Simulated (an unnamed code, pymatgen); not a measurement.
**From a powder pattern to the unit cell**

Radiation: X-rays of λ = 0.8909 Å. One phase. Its formula is NiSn5. Its calculated density is 7.81 g/cm³.

Calculated pattern (pymatgen): kinematic powder X-ray diffraction, neutral independent atoms without anomalous dispersion, Lorentz-polarisation factor of an unpolarised beam without monochromator, isotropic B of 0.23 Å² (Sn) and 0.3 Å² (Ni). The library's third form-factor coefficient of Sn was corrected from 2.118 to 2.78. In this Laue class inequivalent planes fall at the same angle; a line is named by one strong member, which may differ between radiations. Listed are lines of intensity 1 or more between 1° and 20°.

| 2θ (°) | d (Å) | I |
| --- | --- | --- |
| 9.641 | 5.3011 | 3.5 |
| 11.209 | 4.5612 | 4.1 |
| 12.521 | 4.0850 | 8.2 |
| 16.786 | 3.0517 | 7.0 |
| 18.651 | 2.7489 | 83.7 |
| 19.350 | 2.6505 | 100.0 |

Find the lattice, the cell and the symmetry.

A cell with hexagonal axes accounts for every line: 1/d² = 4(h² + hk + k²)/(3a²) + l²/c². Least squares over the listed lines gives 4/(3a²) = 0.044111 and 1/c² = 0.003954 Å⁻².

| 2θ (°) | 1/d² obs | hkl | 1/d² calc |
| --- | --- | --- | --- |
| 9.641 | 0.03559 | 003 | 0.03559 |
| 11.209 | 0.04807 | 101 | 0.04807 |
| 12.521 | 0.05993 | 012 | 0.05993 |
| 16.786 | 0.10737 | 104 | 0.10737 |
| 18.651 | 0.13233 | 110 | 0.13233 |
| 19.350 | 0.14234 | 006 | 0.14234 |

Cell: a = 5.4979 Å, c = 15.9032 Å; volume 416.3 Å³.

All indices obey -h+k+l=3n, so the lattice is rhombohedrally centred (R). The space group sets no further condition on zones or rows. Absences alone leave R3, R-3, R32, R3m and R-3m; intensities must choose among them.

Z = ρV/(1.6605 M) = 7.81 × 416.3/(1.6605 × 652.24) = 3.00, so Z = 3.

Structure used (NiSn5, R32 (no. 155)):

```
site  atom       x       y       z
  6c    Sn       0       0  0.8359
  9d    Sn  0.3468  0.3468       0
  3b    Ni     2/3     1/3     5/6
```

A made-up structure: cell and coordinates come from a PBEsol relaxation of a made-up starting structure.

Run times and hardware (NiSn5), all on 4 threads of Arm Neoverse V1, shared host:

| program | run | level | atoms | k-mesh | cutoff | wall time |
| --- | --- | --- | --- | --- | --- | --- |
| pymatgen | X-ray powder pattern | – | – | – | – | 1.6 s |
| unnamed code | cell relaxation | PBEsol, spin-polarised | 6 | 6×6×6 | 420 eV | 78 s |

[Logs are printed without paths, hosts, clocks, repeated set-up lines and the standing remarks that a program may print on its own settings, such as how far it seeks lower states.]

[A formula made up here can match a known compound.]
